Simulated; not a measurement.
## A single-molecule junction: cyanogen, between Ni atomic chains

Where do the molecule's levels lie against the Fermi level, and what passes?

Method: DFT PBE, plane waves, PAW; relaxation of a junction, electrodes held but for their tips, in the first sound run; inputs show where later runs differ.

**1. Set-up**

The cell holds 16 atoms: 12 Ni, 2 N and 2 C. Cell: a = 7.000 Å, b = 7.000 Å, c = 32.028 Å, α = 90.0°, β = 90.0°, γ = 90.0°. Electrodes: Ni atomic chain; the apex atoms were set 8.048 Å apart; the free molecule is N#CC#N. Regions: lower lead, 6 atoms (6 Ni); bridge, 4 atoms (2 N and 2 C); upper lead, 6 atoms (6 Ni). Vacuum lies along a and b. The structure is stacked along c, and the current runs across the ab planes.

Coordinates:

```cif
data_structure
_symmetry_space_group_name_H-M 'P 1'
_symmetry_Int_Tables_number 1
_cell_length_a 7.0000
_cell_length_b 7.0000
_cell_length_c 32.0278
_cell_angle_alpha 90.000
_cell_angle_beta 90.000
_cell_angle_gamma 90.000
_cell_volume 1569.36
loop_
_atom_site_label
_atom_site_type_symbol
_atom_site_fract_x
_atom_site_fract_y
_atom_site_fract_z
_atom_site_occupancy
Ni1 Ni 0.50000 0.50000 0.00000 1
Ni2 Ni 0.50000 0.50000 0.06807 1
Ni3 Ni 0.50000 0.50000 0.13613 1
Ni4 Ni 0.50000 0.50000 0.20420 1
Ni5 Ni 0.50000 0.50000 0.27226 1
Ni6 Ni 0.50000 0.50000 0.34033 1
N7 N 0.50000 0.50000 0.40548 1
C8 C 0.50000 0.50000 0.44176 1
C9 C 0.50000 0.50000 0.49017 1
N10 N 0.50000 0.50000 0.52646 1
Ni11 Ni 0.50000 0.50000 0.59160 1
Ni12 Ni 0.50000 0.50000 0.65967 1
Ni13 Ni 0.50000 0.50000 0.72774 1
Ni14 Ni 0.50000 0.50000 0.79580 1
Ni15 Ni 0.50000 0.50000 0.86387 1
Ni16 Ni 0.50000 0.50000 0.93193 1
```

**2. Relaxing the junction**

The bridge and the electrodes' tips relax, while 8 atoms stay at the lead's spacing, so that the ends still repeat as a lead. A lower cutoff serves here, since only the geometry is wanted.

Contents of input.yaml:

```yaml
crystal:
  lattice:
    - [7.0, 0.0, 0.0]
    - [0.0, 7.0, 0.0]
    - [0.0, 0.0, 32.0278051069]
  atoms:
    - { symbol: Ni, position: [0.500000002, 0.499999963, 0.0], spin: 1.0 }
    - { symbol: Ni, position: [0.500000002, 0.499999963, 0.068065857], spin: 1.0 }
    - { symbol: Ni, position: [0.500000002, 0.499999963, 0.136131714], spin: 1.0 }
    - { symbol: Ni, position: [0.500000002, 0.499999963, 0.204197571], spin: 1.0 }
    - { symbol: Ni, position: [0.500000002, 0.499999963, 0.272263428], spin: 1.0 }
    - { symbol: Ni, position: [0.500000002, 0.499999963, 0.340329285], spin: 1.0 }
    - { symbol: "N", position: [0.50000004, 0.500000011, 0.405475803] }
    - { symbol: C, position: [0.500000061, 0.500000037, 0.441760395] }
    - { symbol: C, position: [0.499999939, 0.500000037, 0.490173749] }
    - { symbol: "N", position: [0.499999962, 0.50000001, 0.52645834] }
    - { symbol: Ni, position: [0.500000002, 0.499999963, 0.591604858], spin: 1.0 }
    - { symbol: Ni, position: [0.500000002, 0.499999963, 0.659670715], spin: 1.0 }
    - { symbol: Ni, position: [0.500000002, 0.499999963, 0.727736572], spin: 1.0 }
    - { symbol: Ni, position: [0.500000002, 0.499999963, 0.795802429], spin: 1.0 }
    - { symbol: Ni, position: [0.500000002, 0.499999963, 0.863868286], spin: 1.0 }
    - { symbol: Ni, position: [0.500000002, 0.499999963, 0.931934143], spin: 1.0 }
magnetization:
  spin_polarized: true
kpoints:
  mp_grid: { grid: [1, 1, 1] }
scf:
  occupations: { method: fermi_dirac, width: 0.1 }
hamiltonian:
  xc: pbe
relax:
  constraints: [{ sites: [0, 1, 2, 3, 12, 13, 14, 15] }]
  f_tol: 0.07
  max_steps: 30
basis:
  ecutwfc: "340 eV"
```

Launch:

```sh
> dft run input.yaml --threads 8 --pin off --max-ram 16384MiB --backend cpu --events-out ev --progress --plain --runs-dir out
```

Numbers of over 12 decimals in the logs are rounded to 6 here.

What it wrote:

```text
Warning: the atoms were moved onto the symmetric positions of the space group found under crystal.symmetry.tolerance 1.0e-5 (fractional; no operation is sought that the atoms, as they stand in a round, miss by more than twice it, and no atom is moved by as much as it), and the run uses the moved positions. Before a round's move an operation carried an atom to 1.20e-6 Å from where it should land, the largest such dist [...]
Warning: basis.ecutwfc = 340 eV is below the records' recommended 420 eV, and the density's cutoff is lower with it unless basis.ecutrho_ratio is high enough to keep the records' density cutoff: compare with a run at a higher cutoff
Engine: dft, aarch64-unknown-linux-gnu
Pseudopotentials: kind: paw
Pseudopotential: Ni, paw, valence charge 18, recommended cutoff 420 eV (normal), Ni.paw
Pseudopotential: N, paw, valence charge 5, recommended cutoff 420 eV (normal), N.paw
Pseudopotential: C, paw, valence charge 4, recommended cutoff 420 eV (normal), C.paw
Functional definition: PBE
  parameter kappa = 0.804
  parameter beta = 0.066725
  exchange = pbe_x(kappa = kappa, mu = beta*pi^2/3)
  correlation = pbe_c(beta = beta)
Crystal: 16 atoms, lattice volume = 1569.362 Å³
Basis set: ecut = 340 eV, 22429 PW (Γ), exchange–correlation on 90×90×400 points (8 copies of the dense FFT grid, shifted against one another)
Bands: 148, of which v1, the nominal top of the filled ones, is band 117 counted from 1 (116 counted from 0)
Symmetry: 16 space group operations
Space group: P4/mmm (ITA 123), of the structure as read, at distance tolerance 1.2e-4 Å
Magnetic group: BNS 123.339 (UNI 999), of the structure as read, at distance tolerance 1.2e-4 Å
k-points: 1
Non-local potential: Ni, projectors of the file, l = 0: 3, l = 1: 2, l = 2: 3, l = 3: 1
Non-local potential: N, projectors of the file, l = 0: 2, l = 1: 2, l = 2: 1
Non-local potential: C, projectors of the file, l = 0: 2, l = 1: 2, l = 2: 1
PAW form: soft (Blöchl's): semilocal exchange-correlation on the pseudo side does not see the compensation charge
PAW one-centre angular grid: Ni, 590 points (default); XC on 64 Gauss nodes
PAW one-centre angular grid: N, 110 points (default); XC on 64 Gauss nodes
PAW one-centre angular grid: C, 110 points (default); XC on 64 Gauss nodes
Initial density: superposition of atomic densities (neutral atoms: chi_scale 0, normalization atom)
Starting moments: Σ|m| = 12 μB on 12 of 16 sites
Initial wavefunctions: pseudopotential atomic-orbital guess
Functional: x = pbe(κ = 0.804, μ = 0.219515), c = pbe(β = 0.066725)
SCF iter   1: F=—  HF=-71297.158276 eV  |F-HF|=—  |Δ(HF+E_count)|=         —  Δρ=3.42e-2 (↑3.42e-2 ↓1.77e-2)  dr2=3.49e1  dr2_m=1.93e0  M=14.204 μB ∫|m|=14.499 μB  β_m=0.30  ethr=3.10e-3  ⟨swp⟩=8.0  Hψ=1296  notcnv=0  defer=2
Mixer restart at iter 1: flushing history
preconditioner: auto → LDOS  [metal: Δε(μ)=0.030 eV  Ē_g=4.629 eV  σ=0.100 eV  W_gap=0.08  n_scr=192 (ndim 8)  ℏωp=10.9 eV  f_vac=0.686  D(μ)=46.21/eV (n_scr^D=330)]
spin=Collinear: LDOS preconditioning applied to the charge; magnetization (m = ρ↑ − ρ↓) channel mixes plain (no charge-response kernel on spin).
SCF iter   2: F=—  HF=-71300.798265 eV  |F-HF|=—  |Δ(HF+E_count)|=    3.64e0  Δρ=1.88e-2 (↑1.88e-2 ↓9.42e-3)  dr2=8.61e0  dr2_m=1.28e0  M=14.561 μB ∫|m|=14.979 μB  β_m=0.46  ethr=3.10e-3  ⟨swp⟩=3.0  Hψ=532  notcnv=0  defer=24
SCF iter   3: F=—  HF=-71308.050477 eV  |F-HF|=—  |Δ(HF+E_count)|=    7.25e0  Δρ=5.67e-3 (↑5.67e-3 ↓4.33e-3)  dr2=8.56e-1  dr2_m=1.31e-1  M=14.004 μB ∫|m|=14.822 μB  β_m=0.56  ethr=3.10e-3  ⟨swp⟩=3.0  Hψ=512  notcnv=0  defer=23
SCF iter   4: F=—  HF=-71310.236738 eV  |F-HF|=—  |Δ(HF+E_count)|=    2.19e0  Δρ=2.55e-3 (↑1.34e-3 ↓2.55e-3)  dr2=6.91e-2  dr2_m=4.14e-2  M=13.733 μB ∫|m|=14.670 μB  β_m=0.71  ethr=3.66e-4  ⟨swp⟩=3.5  Hψ=545  notcnv=0  defer=16
SCF iter   5: F=—  HF=-71310.476457 eV  |F-HF|=—  |Δ(HF+E_count)|=         —  Δρ=2.84e-3 (↑1.01e-3 ↓2.84e-3)  dr2=5.19e-2  dr2_m=4.66e-2  M=13.381 μB ∫|m|=14.238 μB  β_m=0.71  ethr=2.95e-5  ⟨swp⟩=2.0  Hψ=503  notcnv=0  defer=16
SCF iter   6: F=—  HF=-71310.543860 eV  |F-HF|=—  |Δ(HF+E_count)|=   6.74e-2  Δρ=1.27e-3 (↑6.76e-4 ↓1.27e-3)  dr2=1.58e-2  dr2_m=1.16e-2  M=13.281 μB ∫|m|=14.115 μB  β_m=0.85  ethr=2.22e-5  ⟨swp⟩=2.0  Hψ=468  notcnv=0  defer=16
SCF iter   7: F=—  HF=-71310.560184 eV  |F-HF|=—  |Δ(HF+E_count)|=   1.63e-2  Δρ=1.31e-3 (↑4.44e-4 ↓1.31e-3)  dr2=2.40e-2  dr2_m=4.80e-3  M=13.135 μB ∫|m|=13.973 μB  β_m=0.77  ethr=6.74e-6  ⟨swp⟩=2.0  Hψ=491  notcnv=0  defer=16
SCF iter   8: F=—  HF=-71310.557519 eV  |F-HF|=—  |Δ(HF+E_count)|=   2.67e-3  Δρ=1.63e-4 (↑1.38e-4 ↓1.63e-4)  dr2=5.26e-4  dr2_m=1.86e-4  M=13.135 μB ∫|m|=13.971 μB  β_m=0.80  ethr=6.74e-6  ⟨swp⟩=2.0  Hψ=472  notcnv=0  defer=16
SCF iter   9: F=—  HF=-71310.557864 eV  |F-HF|=—  |Δ(HF+E_count)|=   3.46e-4  Δρ=1.21e-4 (↑4.42e-5 ↓1.21e-4)  dr2=2.47e-4  dr2_m=5.43e-5  M=13.138 μB ∫|m|=13.974 μB  β_m=0.79  ethr=2.25e-7  ⟨swp⟩=2.0  Hψ=517  notcnv=0  defer=16
SCF iter  10: F=—  HF=-71310.557892 eV  |F-HF|=—  |Δ(HF+E_count)|=   2.75e-5  Δρ=5.24e-5 (↑1.94e-5 ↓5.24e-5)  dr2=2.08e-5  dr2_m=1.13e-5  M=13.139 μB ∫|m|=13.977 μB  β_m=0.84  ethr=1.06e-7  ⟨swp⟩=2.0  Hψ=452  notcnv=0  defer=16
SCF iter  11: F=—  HF=-71310.557915 eV  |F-HF|=—  |Δ(HF+E_count)|=   2.27e-5  Δρ=9.99e-5 (↑2.01e-5 ↓9.99e-5)  dr2=1.90e-4  dr2_m=3.06e-5  M=13.134 μB ∫|m|=13.973 μB  β_m=0.84  ethr=8.87e-9  ⟨swp⟩=2.0  Hψ=520  notcnv=0  defer=16
SCF iter  12: F=-71310.557848 eV  HF=-71310.557925 eV  |F-HF|=7.65e-5  |Δ(HF+E_count)|=   1.00e-5  Δρ=6.61e-5 (↑7.72e-6 ↓6.61e-5)  dr2=8.95e-5  dr2_m=1.48e-5  M=13.136 μB ∫|m|=13.976 μB  ethr=8.87e-9  ⟨swp⟩=1.5  Hψ=810  notcnv=0
SCF 1 converged in 12 iterations: F = -71310.557848 eV  dr2 = 8.95e-5
  greatest PAW one-centre occupation: 1.002 electrons in one spin orbital (limit 2), on the Ni atom at site 5 (counted from 0), in its partial waves of l = 1
relax step   1: F+E_penalty+E_count = -71310.55784822 eV  Δ(F+E_penalty+E_count) = +0.000e0 eV  max|allowed force component| = 7.106e0 eV/Å  Δτ_max = 0.0000 Å  (12 SCF iters, dr2 threshold 1.00e-4 eV, accepted)
Initial density: handed on by an earlier stage of this run
Starting moments: Σ|m| = 12 μB on 12 of 16 sites; this step starts from the density that it was given
Initial wavefunctions: those handed on with the density
iter 1 solved again at ethr=1.16e-3 eV; its pass at ethr=3.10e-3 eV (dr2=2.72e0 eV) is discarded
[...]
relax step   4: F+E_penalty+E_count = -71311.77023553 eV  Δ(F+E_penalty+E_count) = +8.223e-2 eV  max|allowed force component| = 2.289e0 eV/Å  Δτ_max = 0.1806 Å  (11 SCF iters, dr2 threshold 1.00e-4 eV, rejected (line search))
[...]
relax step   5: F+E_penalty+E_count = -71311.95314522 eV  Δ(F+E_penalty+E_count) = -1.007e-1 eV  max|allowed force component| = 1.359e-1 eV/Å  Δτ_max = 0.0723 Å  (23 SCF iters, accepted)
SCF iter   1: F=—  HF=-71311.956209 eV  |F-HF|=—  |Δ(HF+E_count)|=         —  Δρ=5.89e-4 (↑5.70e-4 ↓5.89e-4)  dr2=9.06e-3  dr2_m=1.06e-3  M=12.820 μB ∫|m|=13.699 μB  β_m=0.65  ethr=7.78e-5  ⟨swp⟩=3.5  Hψ=531  notcnv=0  defer=30
preconditioner: auto → LDOS  [metal: Δε(μ)=0.054 eV  Ē_g=5.167 eV  σ=0.100 eV  W_gap=0.13  n_scr=86 (ndim 8)  ℏωp=11.0 eV  f_vac=0.715  D(μ)=39.37/eV (n_scr^D=264)]
spin=Collinear: LDOS preconditioning applied to the charge; magnetization (m = ρ↑ − ρ↓) channel mixes plain (no charge-response kernel on spin).
SCF iter   2: F=—  HF=-71311.954798 eV  |F-HF|=—  |Δ(HF+E_count)|=   1.41e-3  Δρ=1.78e-4 (↑1.78e-4 ↓1.74e-4)  dr2=1.79e-3  dr2_m=1.47e-4  M=12.846 μB ∫|m|=13.706 μB  β_m=0.43  ethr=3.87e-6  ⟨swp⟩=2.0  Hψ=549  notcnv=0  defer=30
SCF iter   3: F=—  HF=-71311.954833 eV  |F-HF|=—  |Δ(HF+E_count)|=   3.52e-5  Δρ=1.17e-4 (↑1.03e-4 ↓1.17e-4)  dr2=1.20e-4  dr2_m=6.18e-5  M=12.836 μB ∫|m|=13.701 μB  β_m=0.55  ethr=7.64e-7  ⟨swp⟩=2.0  Hψ=422  notcnv=0  defer=30
SCF iter   4: F=—  HF=-71311.954987 eV  |F-HF|=—  |Δ(HF+E_count)|=   1.54e-4  Δρ=5.13e-5 (↑3.52e-5 ↓5.13e-5)  dr2=1.39e-5  dr2_m=1.95e-5  M=12.836 μB ∫|m|=13.700 μB  β_m=0.72  ethr=5.14e-8  ⟨swp⟩=2.0  Hψ=527  notcnv=0  defer=30
SCF iter   5: F=—  HF=-71311.955073 eV  |F-HF|=—  |Δ(HF+E_count)|=   8.61e-5  Δρ=2.64e-5 (↑2.45e-5 ↓2.64e-5)  dr2=9.29e-6  dr2_m=5.64e-6  M=12.835 μB ∫|m|=13.698 μB  β_m=0.86  ethr=5.95e-9  ⟨swp⟩=2.0  Hψ=535  notcnv=0  defer=30
SCF iter   6: F=—  HF=-71311.955081 eV  |F-HF|=—  |Δ(HF+E_count)|=   8.21e-6  Δρ=2.24e-5 (↑1.38e-5 ↓2.24e-5)  dr2=1.27e-5  dr2_m=7.16e-7  M=12.836 μB ∫|m|=13.698 μB  β_m=0.73  ethr=3.97e-9  ⟨swp⟩=3.0  Hψ=527  notcnv=0  defer=30
SCF iter   7: F=—  HF=-71311.955079 eV  |F-HF|=—  |Δ(HF+E_count)|=   2.23e-6  Δρ=8.59e-6 (↑2.38e-6 ↓8.59e-6)  dr2=3.91e-7  dr2_m=3.01e-7  M=12.836 μB ∫|m|=13.698 μB  β_m=0.87  ethr=3.97e-9  ⟨swp⟩=2.0  Hψ=469  notcnv=0  defer=30
SCF iter   8: F=—  HF=-71311.955080 eV  |F-HF|=—  |Δ(HF+E_count)|=   1.07e-6  Δρ=5.75e-6 (↑3.19e-6 ↓5.75e-6)  dr2=7.62e-7  dr2_m=1.08e-7  M=12.836 μB ∫|m|=13.698 μB  β_m=0.88  ethr=1.67e-10  ⟨swp⟩=2.0  Hψ=532  notcnv=0  defer=30
SCF iter   9: F=—  HF=-71311.955080 eV  |F-HF|=—  |Δ(HF+E_count)|=   6.02e-8  Δρ=3.21e-6 (↑1.69e-6 ↓3.21e-6)  dr2=1.92e-7  dr2_m=3.36e-8  M=12.836 μB ∫|m|=13.698 μB  β_m=0.93  ethr=1.67e-10  ⟨swp⟩=2.5  Hψ=523  notcnv=0  defer=30
SCF iter  10: F=—  HF=-71311.955080 eV  |F-HF|=—  |Δ(HF+E_count)|=   5.61e-8  Δρ=2.37e-6 (↑1.28e-6 ↓2.37e-6)  dr2=1.19e-7  dr2_m=1.42e-8  M=12.836 μB ∫|m|=13.698 μB  β_m=0.93  ethr=8.20e-11  ⟨swp⟩=2.5  Hψ=489  notcnv=0  defer=30
SCF iter  11: F=—  HF=-71311.955080 eV  |F-HF|=—  |Δ(HF+E_count)|=   1.28e-8  Δρ=1.44e-6 (↑6.28e-7 ↓1.44e-6)  dr2=1.65e-8  dr2_m=7.75e-9  M=12.836 μB ∫|m|=13.698 μB  β_m=0.96  ethr=5.07e-11  ⟨swp⟩=2.0  Hψ=464  notcnv=0  defer=30
SCF iter  12: F=—  HF=-71311.955080 eV  |F-HF|=—  |Δ(HF+E_count)|=   1.84e-8  Δρ=1.48e-6 (↑4.63e-7 ↓1.48e-6)  dr2=2.20e-8  dr2_m=6.58e-9  M=12.836 μB ∫|m|=13.698 μB  β_m=0.98  ethr=7.05e-12  ⟨swp⟩=2.0  Hψ=529  notcnv=0  defer=30
SCF iter  13: F=—  HF=-71311.955080 eV  |F-HF|=—  |Δ(HF+E_count)|=   1.89e-8  Δρ=9.77e-7 (↑8.59e-7 ↓9.77e-7)  dr2=2.78e-8  dr2_m=3.13e-9  M=12.836 μB ∫|m|=13.698 μB  β_m=0.97  ethr=7.05e-12  ⟨swp⟩=2.0  Hψ=531  notcnv=0  defer=30
SCF iter  14: F=—  HF=-71311.955080 eV  |F-HF|=—  |Δ(HF+E_count)|=   8.03e-9  Δρ=5.94e-7 (↑4.29e-7 ↓5.94e-7)  dr2=6.75e-9  dr2_m=1.74e-9  M=12.836 μB ∫|m|=13.698 μB  β_m=0.98  ethr=7.05e-12  ⟨swp⟩=2.0  Hψ=525  notcnv=0  defer=30
SCF iter  15: F=-71311.955080 eV  HF=-71311.955080 eV  |F-HF|=8.38e-8  |Δ(HF+E_count)|=   4.18e-9  Δρ=2.02e-6 (↑1.84e-7 ↓2.02e-6)  dr2=9.13e-8  dr2_m=1.68e-8  M=12.836 μB ∫|m|=13.698 μB  ethr=2.89e-12  ⟨swp⟩=1.5  Hψ=743  notcnv=0
SCF 6 converged in 15 iterations: F = -71311.955080 eV  dr2 = 9.13e-8
relax step   6: F+E_penalty+E_count = -71311.95508011 eV  Δ(F+E_penalty+E_count) = -1.935e-3 eV  max|allowed force component| = 1.507e-2 eV/Å  Δτ_max = 0.0119 Å  (15 SCF iters, accepted)
SCF converged after 15 iterations
Magnetization: 12.8363 μB (123.4182 up, 110.5818 down)
Absolute magnetization: 13.6999 μB (∫|ρ↑−ρ↓|, with the PAW one-centre terms)
Spin contamination: 0.1966 ħ² per cell (⟨S²⟩ above its minimum at these occupations)
Per-site moments (μB) at R_I (Å): [(1.095339, 0.899250), (1.097714, 0.899250), (1.120362, 0.899250), (1.088323, 0.899250), (1.152016, 0.972209), (0.646015, 0.735252), (-0.018511, 0.494349), (-0.0090395, 0.494349), (-0.0090395, 0.494349), (-0.018511, 0.494349), (0.646015, 0.735252), (1.152016, 0.972209), (1.088323, 0.899250), (1.120362, 0.899250), (1.097714, 0.899250), (1.095339, 0.899250)]
Free energy (F): -71311.955080 eV
Harris-Foulkes:  -71311.955080 eV  (|F-HF|=8.38e-8)
Internal energy: -71310.684751 eV  (E = F + TS)
E sigma→0 (E₀):  -71311.319915 eV
Entropy (-TS):   -1.270329 eV (-79.396 meV/atom)
Fermi energy:    -2.686459 eV
--- Per-component energies (eV) ---
  E_band       = -7958.229507
  E_kinetic    = 3791.495415
  E_local      = -102399.497301  (includes V_loc(G=0)·N_el)
  E_nonlocal   = 7913.144435
  E_hartree    = 45398.283498
  E_xc         = -1174.336041
  E_vxc        = -1501.010734  (∫ρ·V_xc dr)
  E_paw        = -20119.378100  (= ΣΔE_a)
  E_vpaw       = -6558.940548  (= ΣTr[D̂ρ^β])
  E_aug_tail   = -0.001851  (compensation charges beyond the density's cutoff)
  E_ewald      = -4720.394807
  E_smearing   = -1.270329  (= −TS)
  E_closure    = 0.000000  (closes the sum)
  Σ components = -71311.955080   (vs F -71311.955080, Δ=0.00e0)
--- Forces (eV/Å), atoms counted from 1 ---
  atom   1  Ni     0.00000000     0.00000000     0.05430627
  atom   2  Ni    -0.00000000     0.00000000     0.00993496
  atom   3  Ni     0.00000000    -0.00000000     0.14538059
  atom   4  Ni     0.00000000     0.00000000     0.58394895
  atom   5  Ni     0.00000000    -0.00000000     0.00973106
  atom   6  Ni     0.00000000     0.00000000    -0.00446394
  atom   7  N     -0.00000000    -0.00000000    -0.01506952
  atom   8  C     -0.00000000     0.00000000     0.00522870
  atom   9  C     -0.00000000     0.00000000    -0.00522870
  atom  10  N     -0.00000000     0.00000000     0.01506952
  atom  11  Ni     0.00000000     0.00000000     0.00446394
  atom  12  Ni     0.00000000     0.00000000    -0.00973106
  atom  13  Ni     0.00000000     0.00000000    -0.58394895
  atom  14  Ni     0.00000000     0.00000000    -0.14538059
  atom  15  Ni    -0.00000000     0.00000000    -0.00993496
  atom  16  Ni     0.00000000     0.00000000    -0.05430627
  max |Σ_I F_I| component: 9.71e-17 eV/Å
--- Relaxed structure (6 steps of the walk, 5 accepted, 0 SCFs on fresh bases) ---
  F+E_penalty+E_count = -71311.95508011 eV   max|allowed force component| = 1.507e-2 eV/Å
  atoms:
    - { symbol: Ni, position: [0.5, 0.5, 6.249999085980451e-11] }
    - { symbol: Ni, position: [0.5, 0.5, 0.068066] }
    - { symbol: Ni, position: [0.5, 0.5, 0.136132] }
    - { symbol: Ni, position: [0.5, 0.5, 0.204198] }
    - { symbol: Ni, position: [0.5, 0.5, 0.278339] }
    - { symbol: Ni, position: [0.5, 0.5, 0.351928] }
    - { symbol: N, position: [0.5, 0.5, 0.407580] }
    - { symbol: C, position: [0.5, 0.5, 0.444998] }
    - { symbol: C, position: [0.5, 0.5, 0.486936] }
    - { symbol: N, position: [0.5, 0.5, 0.524354] }
    - { symbol: Ni, position: [0.5, 0.5, 0.580007] }
    - { symbol: Ni, position: [0.5, 0.5, 0.653595] }
    - { symbol: Ni, position: [0.5, 0.5, 0.727737] }
    - { symbol: Ni, position: [0.5, 0.5, 0.795802] }
    - { symbol: Ni, position: [0.5, 0.5, 0.863868] }
    - { symbol: Ni, position: [0.5, 0.5, 0.931934] }
```

Wall time 34 s (8 threads of Arm Neoverse V2, shared host); peak memory 1.4 GiB.

The steps of the relaxation:

```tsv
step	energy less that of the first step (eV)	largest force component (eV/Å)
1	0.0000	7.1056
2	-0.7514	3.2959
3	-1.2946	1.5177
4	-1.2124	2.2891
5	-1.3953	0.1359
6	-1.3972	0.0151
```

Relaxation step 4 was tried and not accepted.

The run keeps the 16 symmetry operations that it works with, so distortions that break them were not tested.

The atoms that moved most (Å):

```tsv
atom	dx	dy	dz	length
Ni6	0.000	0.000	0.371	0.371
Ni11	0.000	0.000	-0.371	0.371
Ni5	0.000	0.000	0.195	0.195
Ni12	0.000	0.000	-0.195	0.195
C9	0.000	0.000	-0.104	0.104
C8	0.000	0.000	0.104	0.104
N7	0.000	0.000	0.067	0.067
N10	0.000	0.000	-0.067	0.067
```

The relaxed structure:

```cif
data_structure
_symmetry_space_group_name_H-M 'P 1'
_symmetry_Int_Tables_number 1
_cell_length_a 7.0000
_cell_length_b 7.0000
_cell_length_c 32.0278
_cell_angle_alpha 90.000
_cell_angle_beta 90.000
_cell_angle_gamma 90.000
_cell_volume 1569.36
loop_
_atom_site_label
_atom_site_type_symbol
_atom_site_fract_x
_atom_site_fract_y
_atom_site_fract_z
_atom_site_occupancy
Ni1 Ni 0.50000 0.50000 0.00000 1
Ni2 Ni 0.50000 0.50000 0.06807 1
Ni3 Ni 0.50000 0.50000 0.13613 1
Ni4 Ni 0.50000 0.50000 0.20420 1
Ni5 Ni 0.50000 0.50000 0.27834 1
Ni6 Ni 0.50000 0.50000 0.35193 1
N7 N 0.50000 0.50000 0.40758 1
C8 C 0.50000 0.50000 0.44500 1
C9 C 0.50000 0.50000 0.48694 1
N10 N 0.50000 0.50000 0.52435 1
Ni11 Ni 0.50000 0.50000 0.58001 1
Ni12 Ni 0.50000 0.50000 0.65359 1
Ni13 Ni 0.50000 0.50000 0.72774 1
Ni14 Ni 0.50000 0.50000 0.79580 1
Ni15 Ni 0.50000 0.50000 0.86387 1
Ni16 Ni 0.50000 0.50000 0.93193 1
```

Numbers from this step:

- energy at zero smearing: -71311.3199 eV
- total moment: 12.84 μB
- absolute moment: 13.70 μB

Site moment by atom:

```tsv
atom	site moment (μB)
Ni1	1.10
Ni2	1.10
Ni3	1.12
Ni4	1.09
Ni5	1.15
Ni6	0.65
N7	-0.02
C8	-0.01
C9	-0.01
N10	-0.02
Ni11	0.65
Ni12	1.15
Ni13	1.09
Ni14	1.12
Ni15	1.10
Ni16	1.10
```

The largest force component on a free atom ends at 0.015 eV/Å, under the limit of 0.07. The apex atoms end 7.30 Å apart, and their nearest bridge atoms lie at 1.78 Å (Ni–N) and 1.78 Å (Ni–N).

(Part 1 of 3 ends here.)

[Logs are printed without paths, hosts, clocks, repeated set-up lines and the standing remarks that a program may print on its own settings, such as how far it seeks lower states.]

[Hosts, paths, dates, database ids (printed as entryN), source tags and the programs' standing remarks are cut or masked in the printed files.]
